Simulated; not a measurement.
# Au(111) / 5.5 Å vacuum / Ti(0001) under bias

Wanted: I(V), the biased transmission and the potential profile of Au(111) / 5.5 Å vacuum / Ti(0001).

Calculated with an electronic-structure code; plane-wave DFT, PBE, PAW files; density and current solved under bias between two reservoirs (Landauer), atoms on ideal sites; PAW set soft_1, in the first sound run; inputs show where later runs differ.

## (1) The starting structure

The cell holds 21 atoms: 11 Au and 10 Ti. Its edges and angles: a = 2.884 Å, b = 2.884 Å, c = 65.113 Å, α = 90.0°, β = 90.0°, γ = 120.0°. It derives from Au and Ti. Regions: left lead, 11 atoms (11 Au); right lead, 10 atoms (10 Ti). Vacuum lies along c.

## (2) The bias sweep

The density is solved on a 8×8 mesh with one point along the slab's normal, since vacuum closes the cell; the transmission takes a finer 18×18 mesh, because tunnelling weighs small parts of the zone. The current is taken at 300 K, and the energy step of 0.036 eV resolves that Fermi function; the density is filled with the wider smearing of 0.1 eV, which the coarser mesh needs. The outer part of each lead acts as a reservoir. Both signs of the bias are run because the two electrodes differ.

input.yaml

```yaml
crystal:
  lattice:
    - [2.8837582304, 0.0, 0.0]
    - [-1.4418791152, 2.4974078859, 0.0]
    - [0.0, 0.0, 65.1126776486]
  atoms:
    - { symbol: Au, position: [0.0, 0.0, 0.1075059459] }
    - { symbol: Au, position: [0.3333333333, 0.6666666667, 0.1436675479] }
    - { symbol: Au, position: [0.6666666667, 0.3333333333, 0.1798291499] }
    - { symbol: Au, position: [0.0, 0.0, 0.2159907519] }
    - { symbol: Au, position: [0.3333333333, 0.6666666667, 0.252152354] }
    - { symbol: Au, position: [0.6666666667, 0.3333333333, 0.288313956] }
    - { symbol: Au, position: [0.0, 0.0, 0.324475558] }
    - { symbol: Au, position: [0.3333333333, 0.6666666667, 0.36063716] }
    - { symbol: Au, position: [0.6666666667, 0.3333333333, 0.396798762] }
    - { symbol: Au, position: [0.0, 0.0, 0.432960364] }
    - { symbol: Au, position: [0.3333333333, 0.6666666667, 0.469121966] }
    - { symbol: Ti, position: [0.3333333333, 0.6666666667, 0.5535909235] }
    - { symbol: Ti, position: [0.6666666667, 0.3333333333, 0.5912468269] }
    - { symbol: Ti, position: [0.3333333333, 0.6666666667, 0.6289027303] }
    - { symbol: Ti, position: [0.6666666667, 0.3333333333, 0.6665586337] }
    - { symbol: Ti, position: [0.3333333333, 0.6666666667, 0.7042145371] }
    - { symbol: Ti, position: [0.6666666667, 0.3333333333, 0.7418704405] }
    - { symbol: Ti, position: [0.3333333333, 0.6666666667, 0.7795263439] }
    - { symbol: Ti, position: [0.6666666667, 0.3333333333, 0.8171822473] }
    - { symbol: Ti, position: [0.3333333333, 0.6666666667, 0.8548381507] }
    - { symbol: Ti, position: [0.6666666667, 0.3333333333, 0.8924940541] }
kpoints:
  mp_grid: { grid: [8, 8, 1] }
hamiltonian:
  xc: pbe
  pseudopotentials: { kind: paw, paw: { folder: soft_1 } }
scf:
  occupations: { method: fermi_dirac, width: 0.1 }
  max_iter: 80
output:
  current_voltage:
    leads: [[4, 5], [15, 17]]
    bias: [0.5, -0.5, 1.0, -1.0]
    kmesh: [18, 18]
    de: 0.036
    electrode_ends: [10, 11]
  write_potential: true
  write_density: true
  volumetric_format: npy
  elf: true
```

On the command line:

```sh
$ dft run input.yaml --threads 4 --pin off --max-ram 15360MiB --backend cpu --events-out ev --progress --plain --runs-dir out
```

Numbers of over 12 decimals in the logs are rounded to 6 here.

Log:

```text
Engine: dft, aarch64-unknown-linux-gnu
Pseudopotentials: kind: paw
Pseudopotential: Au, paw, valence charge 19, recommended cutoff 420 eV (normal), soft_1/Au.paw
Pseudopotential: Ti, paw, valence charge 12, recommended cutoff 420 eV (normal), soft_1/Ti.paw
Functional definition: PBE
  parameter kappa = 0.804
  parameter beta = 0.066725
  exchange = pbe_x(kappa = kappa, mu = beta*pi^2/3)
  correlation = pbe_c(beta = beta)
Crystal: 21 atoms, lattice volume = 468.936 Å³
Basis set: ecut = 420 eV, 9157 PW (Γ)
Bands: 198, of which v1, the nominal top of the filled ones, is band 165 counted from 1 (164 counted from 0)
Symmetry: 6 space group operations
Space group: P3m1 (ITA 156), of the structure as read, at distance tolerance 7.8e-5 Å
k-points: 10 of 64 (time reversal used)
Non-local potential: Au, projectors of the file, l = 0: 3, l = 1: 2, l = 2: 2, l = 3: 1
Non-local potential: Ti, projectors of the file, l = 0: 3, l = 1: 2, l = 2: 3, l = 3: 1
PAW form: soft (Blöchl's): semilocal exchange-correlation on the pseudo side does not see the compensation charge
PAW one-centre angular grid: Au, 590 points (default); XC on 64 Gauss nodes
PAW one-centre angular grid: Ti, 590 points (default); XC on 64 Gauss nodes
Initial wavefunctions: pseudopotential atomic-orbital guess
Functional: x = pbe(κ = 0.804, μ = 0.219515), c = pbe(β = 0.066725)
SCF iter   1: F=—  HF=-169715.783412 eV  |F-HF|=—  |Δ(HF+E_count)|=         —  Δρ=2.64e-1  dr2=8.74e4  ethr=3.10e-3  ⟨swp⟩=5.8  Hψ=6725  notcnv=0  defer=2
preconditioner: auto → LDOS  [metal: Δε(μ)=0.001 eV  Ē_g=3.539 eV  σ=0.100 eV  W_gap=0.00  n_scr=118 (ndim 8)  ℏωp=21.8 eV  f_vac=0.199  D(μ)=29.68/eV (n_scr^D=352)  β→1.0]
SCF iter   2: F=—  HF=-169671.789813 eV  |F-HF|=—  |Δ(HF+E_count)|=    4.40e1  Δρ=1.12e-1  dr2=7.29e2  ethr=3.10e-3  ⟨swp⟩=4.0  Hψ=5033  notcnv=0  defer=2
SCF iter   3: F=—  HF=-169657.761864 eV  |F-HF|=—  |Δ(HF+E_count)|=    1.40e1  Δρ=2.83e-2  dr2=1.99e2  ethr=3.10e-3  ⟨swp⟩=3.3  Hψ=4787  notcnv=0  defer=2
SCF iter   4: F=—  HF=-169657.298283 eV  |F-HF|=—  |Δ(HF+E_count)|=   4.64e-1  Δρ=1.20e-2  dr2=5.82e1  ethr=3.10e-3  ⟨swp⟩=3.3  Hψ=4020  notcnv=0  defer=15
SCF iter   5: F=—  HF=-169657.179737 eV  |F-HF|=—  |Δ(HF+E_count)|=   1.19e-1  Δρ=4.03e-3  dr2=1.66e1  ethr=3.10e-3  ⟨swp⟩=1.8  Hψ=2050  notcnv=0  defer=17
SCF iter   6: F=—  HF=-169657.159403 eV  |F-HF|=—  |Δ(HF+E_count)|=   2.03e-2  Δρ=2.09e-3  dr2=3.80e0  ethr=3.10e-3  ⟨swp⟩=1.1  Hψ=2048  notcnv=0  defer=17
SCF iter   7: F=—  HF=-169657.155970 eV  |F-HF|=—  |Δ(HF+E_count)|=   3.43e-3  Δρ=9.89e-4  dr2=5.37e-1  ethr=1.16e-3  ⟨swp⟩=1.6  Hψ=2204  notcnv=0  defer=16
SCF iter   8: F=—  HF=-169657.145746 eV  |F-HF|=—  |Δ(HF+E_count)|=   1.02e-2  Δρ=2.80e-4  dr2=7.13e-3  ethr=1.63e-4  ⟨swp⟩=2.0  Hψ=2617  notcnv=0  defer=17
SCF iter   9: F=—  HF=-169657.145316 eV  |F-HF|=—  |Δ(HF+E_count)|=   4.30e-4  Δρ=1.76e-4  dr2=8.70e-3  ethr=2.17e-6  ⟨swp⟩=2.0  Hψ=2739  notcnv=0  defer=17
SCF iter  10: F=—  HF=-169657.145287 eV  |F-HF|=—  |Δ(HF+E_count)|=   2.89e-5  Δρ=4.61e-5  dr2=2.31e-4  ethr=2.17e-6  ⟨swp⟩=1.5  Hψ=2007  notcnv=0  defer=17
SCF iter  11: F=—  HF=-169657.145356 eV  |F-HF|=—  |Δ(HF+E_count)|=   6.87e-5  Δρ=2.04e-5  dr2=1.50e-5  ethr=7.02e-8  ⟨swp⟩=1.9  Hψ=2708  notcnv=0  defer=17
SCF iter  12: F=—  HF=-169657.145612 eV  |F-HF|=—  |Δ(HF+E_count)|=   2.56e-4  Δρ=1.61e-5  dr2=4.18e-6  ethr=4.57e-9  ⟨swp⟩=2.2  Hψ=2847  notcnv=0  defer=17
SCF iter  13: F=—  HF=-169657.145612 eV  |F-HF|=—  |Δ(HF+E_count)|=   3.55e-7  Δρ=4.67e-6  dr2=3.96e-7  ethr=1.27e-9  ⟨swp⟩=2.5  Hψ=3149  notcnv=0  defer=17
SCF iter  14: F=-169657.145612 eV  HF=-169657.145612 eV  |F-HF|=1.95e-8  |Δ(HF+E_count)|=   9.11e-9  Δρ=1.79e-6  dr2=3.80e-8  ethr=3.04e-11  ⟨swp⟩=8.7  Hψ=5811  notcnv=0
SCF 1 converged in 14 iterations: F = -169657.145612 eV  dr2 = 3.80e-8
  greatest PAW one-centre occupation: 1.000 electrons in one spin orbital (limit 2), on the Au atom at site 10 (counted from 0), in its partial waves of l = 0
bias +0 V, iteration  1: dr2 3.23e-1 eV, mean Fermi level 12.0913 eV
bias +0 V, iteration  2: dr2 3.38e-3 eV, mean Fermi level 12.0938 eV
bias +0 V, iteration  3: dr2 2.53e-4 eV, mean Fermi level 12.0956 eV
bias +0 V, iteration  4: dr2 3.17e-5 eV, mean Fermi level 12.0955 eV
bias +0 V, iteration  5: dr2 1.23e-6 eV, mean Fermi level 12.0958 eV
bias +0 V, iteration  6: dr2 3.04e-7 eV, mean Fermi level 12.0959 eV
bias +0 V, iteration  7: dr2 9.82e-8 eV, mean Fermi level 12.0960 eV
bias +0.5 V, iteration  1: dr2 1.83e2 eV, mean Fermi level 12.2392 eV
bias +0.5 V, iteration  2: dr2 3.74e1 eV, mean Fermi level 12.1465 eV
bias +0.5 V, iteration  3: dr2 4.36e-1 eV, mean Fermi level 12.1052 eV
bias +0.5 V, iteration  4: dr2 1.23e-2 eV, mean Fermi level 12.0965 eV
bias +0.5 V, iteration  5: dr2 1.62e-4 eV, mean Fermi level 12.0963 eV
bias +0.5 V, iteration  6: dr2 1.40e-4 eV, mean Fermi level 12.0955 eV
bias +0.5 V, iteration  7: dr2 1.03e-5 eV, mean Fermi level 12.0954 eV
bias +0.5 V, iteration  8: dr2 8.52e-7 eV, mean Fermi level 12.0953 eV
bias +0.5 V, iteration  9: dr2 2.12e-7 eV, mean Fermi level 12.0953 eV
bias +0.5 V, iteration 10: dr2 3.31e-8 eV, mean Fermi level 12.0953 eV
bias -0.5 V, iteration  1: dr2 2.72e-2 eV, mean Fermi level 12.0955 eV
bias -0.5 V, iteration  2: dr2 1.63e-2 eV, mean Fermi level 12.0979 eV
bias -0.5 V, iteration  3: dr2 1.95e-3 eV, mean Fermi level 12.0978 eV
bias -0.5 V, iteration  4: dr2 4.91e-4 eV, mean Fermi level 12.0974 eV
bias -0.5 V, iteration  5: dr2 7.51e-6 eV, mean Fermi level 12.0975 eV
bias -0.5 V, iteration  6: dr2 2.05e-6 eV, mean Fermi level 12.0976 eV
bias -0.5 V, iteration  7: dr2 9.12e-7 eV, mean Fermi level 12.0976 eV
bias -0.5 V, iteration  8: dr2 8.52e-8 eV, mean Fermi level 12.0976 eV
bias +1 V, iteration  1: dr2 1.77e-1 eV, mean Fermi level 12.0947 eV
bias +1 V, iteration  2: dr2 3.00e-1 eV, mean Fermi level 12.0917 eV
bias +1 V, iteration  3: dr2 1.07e-2 eV, mean Fermi level 12.0952 eV
bias +1 V, iteration  4: dr2 1.77e-2 eV, mean Fermi level 12.0962 eV
bias +1 V, iteration  5: dr2 1.82e-3 eV, mean Fermi level 12.0963 eV
bias +1 V, iteration  6: dr2 8.35e-4 eV, mean Fermi level 12.0960 eV
bias +1 V, iteration  7: dr2 1.78e-4 eV, mean Fermi level 12.0964 eV
bias +1 V, iteration  8: dr2 4.59e-5 eV, mean Fermi level 12.0966 eV
bias +1 V, iteration  9: dr2 2.35e-5 eV, mean Fermi level 12.0967 eV
bias +1 V, iteration 10: dr2 4.04e-6 eV, mean Fermi level 12.0968 eV
bias +1 V, iteration 11: dr2 1.03e-6 eV, mean Fermi level 12.0968 eV
bias +1 V, iteration 12: dr2 4.52e-7 eV, mean Fermi level 12.0968 eV
bias +1 V, iteration 13: dr2 4.03e-8 eV, mean Fermi level 12.0968 eV
bias -1 V, iteration  1: dr2 1.02e-1 eV, mean Fermi level 12.0946 eV
bias -1 V, iteration  2: dr2 4.16e-2 eV, mean Fermi level 12.0978 eV
bias -1 V, iteration  3: dr2 4.08e-3 eV, mean Fermi level 12.0981 eV
bias -1 V, iteration  4: dr2 1.75e-3 eV, mean Fermi level 12.0974 eV
bias -1 V, iteration  5: dr2 9.73e-5 eV, mean Fermi level 12.0981 eV
bias -1 V, iteration  6: dr2 8.93e-5 eV, mean Fermi level 12.0987 eV
bias -1 V, iteration  7: dr2 5.88e-5 eV, mean Fermi level 12.0987 eV
bias -1 V, iteration  8: dr2 1.62e-6 eV, mean Fermi level 12.0987 eV
bias -1 V, iteration  9: dr2 1.11e-7 eV, mean Fermi level 12.0987 eV
bias -1 V, iteration 10: dr2 2.01e-7 eV, mean Fermi level 12.0987 eV
bias -1 V, iteration 11: dr2 3.37e-8 eV, mean Fermi level 12.0987 eV
transmission: 122 of 1184 steps passed
transmission: 238 of 1184 steps passed
[...]
transmission: 1295 of 1295 steps passed
WARN: The output density's exchange-correlation potential varies sharply where the density is thin. Do not read a vacuum level from v_tot or v_xc, or from such a field of the output density. On a cell that repeats whose density bears no net charge and no dipole along the vacuum's axis use v_es (v_loc + v_h of the components); under efield.dipole_correction with no amplitude use v_es + v_field, which holds any externa [...]
SCF converged after 14 iterations
Free energy (F): -169657.145612 eV
Harris-Foulkes:  -169657.145612 eV  (|F-HF|=1.95e-8)
Internal energy: -169656.481329 eV  (E = F + TS)
E sigma→0 (E₀):  -169656.813470 eV
Entropy (-TS):   -0.664282 eV (-31.632 meV/atom)
Fermi energy:    12.090915 eV
--- Per-component energies (eV) ---
  E_band       = -5772.381580
  E_kinetic    = 9166.686106
  E_local      = -736902.157398  (includes V_loc(G=0)·N_el)
  E_nonlocal   = 1683.813238
  E_hartree    = 365351.293691
  E_xc         = -3526.934364
  E_vxc        = -4326.670339  (∫ρ·V_xc dr)
  E_paw        = -117469.472179  (= ΣΔE_a)
  E_vpaw       = -6096.728471  (= ΣTr[D̂ρ^β])
  E_aug_tail   = 0.017901  (compensation charges beyond the density's cutoff)
  E_ewald      = 312040.271675
  E_smearing   = -0.664282  (= −TS)
  E_closure    = 0.000000  (closes the sum)
  Σ components = -169657.145612   (vs F -169657.145612, Δ=0.00e0)
--- Band table (eV; the first three rows and the last of 10) ---
  k-point 0: bands = [... 161 lower, 11.8548, 11.8863, 11.9424, 12.0190, 12.0973, 12.1775, 12.2672, 12.3434, ... 29 higher]
  k-point 1: bands = [... 161 lower, 11.7300, 11.7573, 11.9131, 12.0242, 12.1150, 12.2458, 12.3748, 12.3792, ... 29 higher]
  k-point 2: bands = [... 161 lower, 11.5339, 11.7020, 11.8649, 11.9000, 11.9382, 12.0843, 12.1123, 12.2461, ... 29 higher]
  k-point 9: bands = [... 161 lower, 12.1095, 12.1860, 12.2632, 12.3140, 12.3454, 12.3640, 12.3686, 12.5316, ... 29 higher]
--- Current–voltage curve ---
  leads      : [4, 5] from 7.00 to 30.55 and [15, 17] from 36.05 to 58.11 Å, reservoirs outside 21.98 and 44.07
  electrodes : end at 30.55 and 36.05 Å
  density    : 235 bands, filled at a thermal energy of 1.000e-1 eV; current at 300 K
  bias (V)   current (A)   every other point   every other energy   edges, levels   drop (V)   electrons moved   misfit (meV)   iterations
        +0      0.0000e0            0.0000e0             0.0000e0        0.0000e0     +0.000            0.00e0           48.2   7
      +0.5     2.1708e-6           2.3424e-6            2.1674e-6       2.7193e-9     +0.477           5.27e-3           47.9   10
      -0.5    -2.5901e-6          -2.6596e-6           -2.5963e-6      9.2761e-10     -0.474          -5.57e-3           48.6   8
        +1     3.4537e-6           3.6322e-6            3.4348e-6       2.1464e-8     +0.964           1.29e-2           47.8   13
        -1    -3.8518e-6          -3.3235e-6           -3.8524e-6       8.6593e-9     -0.951          -1.10e-2           51.2   11
  At 0 V the conductance is 5.9315e-6 S, 8.2360e13 S/m².
```

Elapsed: 15 min, on 4 threads of Arm Neoverse V1, shared host; peak memory 3 GiB.

This step gave:

```
free energy                               : -169657.1456 eV
energy at zero smearing                   : -169656.8135 eV
Fermi energy                              : 12.09 eV
conductance at 0 V                        : 8.24e13 S/m²
conductance at 0 V per cell               : 0.07655 G₀
current at 0.5 V                          : 2.17e-6 A
voltage drop at 0.5 V                     : 0.4768 V
current at -0.5 V                         : -2.59e-6 A
voltage drop at -0.5 V                    : -0.4741 V
current at 1 V                            : 3.45e-6 A
voltage drop at 1 V                       : 0.9640 V
current at -1 V                           : -3.85e-6 A
voltage drop at -1 V                      : -0.9508 V
cell area                                 : 7.202 Å²
I/V at the lowest positive bias, per cell : 0.05603 G₀
```

Cell area 7.202 Å². Table of current through one cell, I by bias:

| bias (V) | current through one cell, I (μA) |
| --- | --- |
| -1.000 | -3.85 |
| -0.500 | -2.59 |
| 0.000 | 0 |
| 0.500 | 2.17 |
| 1.000 | 3.45 |

Curves for up to five of the biases; the window between the two Fermi levels is ±V/2. Table of transmission per spin, zone mean by energy, zero at the mean Fermi level; read off at these points:

| energy (eV) | 0 V | 0.5 V | -0.5 V | 1 V | -1 V |
| --- | --- | --- | --- | --- | --- |
| -0.792 | - | - | - | 0.0311 | 0.00178 |
| -0.720 | - | - | - | 0.0431 | 0.00280 |
| -0.648 | - | - | - | 0.0479 | 0.00410 |
| -0.540 | - | 0.0418 | 0.0261 | 0.0549 | 0.00825 |
| -0.468 | - | 0.0529 | 0.0275 | 0.0643 | 0.0135 |
| -0.396 | - | 0.0590 | 0.0324 | 0.0692 | 0.0210 |
| -0.324 | - | 0.0644 | 0.0388 | 0.0702 | 0.0307 |
| -0.252 | 0.0554 | 0.0778 | 0.0409 | 0.0795 | 0.0314 |
| -0.144 | 0.0626 | 0.0745 | 0.0602 | 0.0391 | 0.0409 |
| -0.072 | 0.0736 | 0.0597 | 0.0719 | 0.0300 | 0.0508 |
| 0.000 | 0.0813 | 0.0727 | 0.0800 | 0.0327 | 0.0530 |
| 0.072 | 0.0651 | 0.0396 | 0.0787 | 0.0415 | 0.0717 |
| 0.144 | 0.0530 | 0.0297 | 0.0767 | 0.0328 | 0.0703 |
| 0.216 | 0.0666 | 0.0363 | 0.0638 | 0.0353 | 0.0775 |
| 0.252 | 0.0580 | 0.0370 | 0.0564 | 0.0338 | 0.0823 |
| 0.324 | - | 0.0390 | 0.0396 | 0.0344 | 0.0760 |
| 0.396 | - | 0.0374 | 0.0366 | 0.0304 | 0.0603 |
| 0.468 | - | 0.0383 | 0.0599 | 0.0250 | 0.0509 |
| 0.540 | - | 0.0348 | 0.0319 | 0.0286 | 0.0413 |
| 0.648 | - | - | - | 0.0188 | 0.0412 |
| 0.720 | - | - | - | 0.00783 | 0.0596 |
| 0.792 | - | - | - | 0.00476 | 0.0394 |

Table of open channels of the leads at 0 V, zone mean by energy, zero at the Fermi level:

| energy (eV) | channels left | channels right |
| --- | --- | --- |
| -0.288 | 0.769 | 0.481 |
| -0.252 | 0.806 | 0.506 |
| -0.216 | 0.806 | 0.562 |
| -0.180 | 0.806 | 0.599 |
| -0.144 | 0.806 | 0.574 |
| -0.108 | 0.806 | 0.463 |
| -0.072 | 0.806 | 0.5 |
| -0.036 | 0.806 | 0.519 |
| 0.000 | 0.806 | 0.593 |
| 0.036 | 0.806 | 0.556 |
| 0.072 | 0.806 | 0.648 |
| 0.108 | 0.806 | 0.778 |
| 0.144 | 0.806 | 0.926 |
| 0.180 | 0.806 | 1.03 |
| 0.216 | 0.806 | 1.20 |
| 0.252 | 0.806 | 1.23 |
| 0.288 | 0.787 | 1.11 |

Table of Hartree potential energy less that at 0 V, planar mean by z:

| z (Å) | 0.5 V (eV) | -0.5 V (eV) | 1 V (eV) | -1 V (eV) |
| --- | --- | --- | --- | --- |
| 0 | -0.0221 | 0.0190 | -0.0437 | 0.0429 |
| 5 | 0.219 | -0.219 | 0.438 | -0.434 |
| 10 | 0.247 | -0.245 | 0.497 | -0.492 |
| 15 | 0.242 | -0.239 | 0.490 | -0.481 |
| 20 | 0.237 | -0.231 | 0.481 | -0.469 |
| 25 | 0.236 | -0.233 | 0.480 | -0.466 |
| 30 | 0.224 | -0.225 | 0.462 | -0.445 |
| 35 | -0.215 | 0.213 | -0.468 | 0.433 |
| 40 | -0.244 | 0.243 | -0.487 | 0.479 |
| 45 | -0.238 | 0.238 | -0.481 | 0.477 |
| 50 | -0.247 | 0.248 | -0.495 | 0.498 |
| 55 | -0.250 | 0.251 | -0.499 | 0.502 |
| 60 | -0.253 | 0.253 | -0.505 | 0.506 |

Electrostatic potential energy in the ca plane at fractional y = 0.667, with atoms of Au and Ti within 0.2 Å of it. With pseudopotentials it is smooth inside the atoms' cores, unlike the true potential.

Values in eV, 5 rows by 16 columns, each cell a mean:
```
 -6   4   2  -4  13  11  15  17  17  15  11  11  10  -6  11  11
  2   8   7   3  11  -2  12  17  17  14   4   4  11   2  11   3
 12  14  13  12  -1 -30   0  16  16  12 -19 -18  12  12  11 -21
 13  15  14  13  -4 -31  -3  16  16  11 -22 -22  12  13  11 -24
  7  11  10   7   7 -15   9  17  16  14  -4  -4  11   6  11  -6
```
Columns run along c (16.0 Å, from fractional 0.39 to 0.63 of the cell; values clipped at the 3rd and 97th percentile), rows up along a (2.9 Å). Atoms in or near the plane, at fractional coordinates: Au at (0.47, 0.33), Ti at (0.55, 0.33), Ti at (0.63, 0.33).

Valence density in the ca plane at fractional y = 0.667, with atoms of Au and Ti within 0.2 Å of it. It is the smooth field of the valence electrons, not physical close to the nuclei.

Values in e/Å³, 5 rows by 16 columns, each cell a mean:
```
 1  1  1  1  0  0  0  0  0  0  0  0  0  1  0  0
 1  0  1  1  0  1  0  0  0  0  0  0  0  0  0  0
 0  0  0  0  1  8  1  0  0  0  3  3  0  0  0  4
 0  0  0  0  2 11  1  0  0  0  5  5  0  0  0  6
 1  0  0  0  1  3  0  0  0  0  1  1  0  0  0  1
```
Columns run along c (16.0 Å, from fractional 0.39 to 0.63 of the cell), rows up along a (2.9 Å). Atoms in or near the plane, at fractional coordinates: Au at (0.47, 0.33), Ti at (0.55, 0.33), Ti at (0.63, 0.33).

ELF in the ca plane at fractional y = 0.667, with atoms of Au and Ti within 0.2 Å of it. It is the smooth field of the valence electrons, not physical close to the nuclei.

Values, 5 rows by 16 columns, each cell a mean:
```
0.39 0.28 0.31 0.37 0.19 0.23 0.18 0.05 0.07 0.41 0.29 0.30 0.23 0.25 0.27 0.28
0.32 0.25 0.27 0.31 0.22 0.34 0.24 0.06 0.06 0.24 0.20 0.22 0.25 0.17 0.26 0.21
0.21 0.17 0.17 0.20 0.33 0.59 0.36 0.10 0.03 0.05 0.54 0.51 0.43 0.45 0.36 0.58
0.20 0.15 0.16 0.19 0.35 0.66 0.39 0.11 0.03 0.04 0.59 0.56 0.48 0.60 0.40 0.62
0.28 0.22 0.23 0.26 0.26 0.43 0.28 0.08 0.05 0.15 0.29 0.28 0.29 0.18 0.27 0.31
```
Columns run along c (16.0 Å, from fractional 0.39 to 0.63 of the cell), rows up along a (2.9 Å). Atoms in or near the plane, at fractional coordinates: Au at (0.47, 0.33), Ti at (0.55, 0.33), Ti at (0.63, 0.33).

The biased cycles converged, and the potential of a lead differs from one period to the next by at most 51 meV, more than the few hundredths of an eV wanted.

By hand: at 1 V the transmission averages 0.0446 per spin between −V/2 and V/2, so I ≈ G0 T V = 7.748×10⁻⁵ S × 0.0446 × 1 V = 3.5e-6 A, against 3.5e-6 A from the program's sum.

## (3) Differences of the sweep

This step: plane-wave DFT, PBE, PAW files; density and current solved under bias between two reservoirs (Landauer), differences of the sweep; PAW set soft_1.

The dI/dV by differences by bias:

| bias (V) | dI/dV by differences (G0 a cell) |
| --- | --- |
| -0.750 | 0.0326 |
| -0.250 | 0.0669 |
| 0.250 | 0.0560 |
| 0.750 | 0.0331 |

Rectification, by row:

| \|V\| (V) | I(+V) / \|I(-V)\| |
| --- | --- |
| 0.5 | 0.8381 |
| 1 | 0.8966 |

(Part 1 of 2 ends here.)

[Logs are printed without paths, hosts, clocks, repeated set-up lines and the standing remarks that a program may print on its own settings, such as how far it seeks lower states.]

[Hosts, paths, dates, database ids (printed as entryN), source tags and the programs' standing remarks are cut or masked in the printed files.]
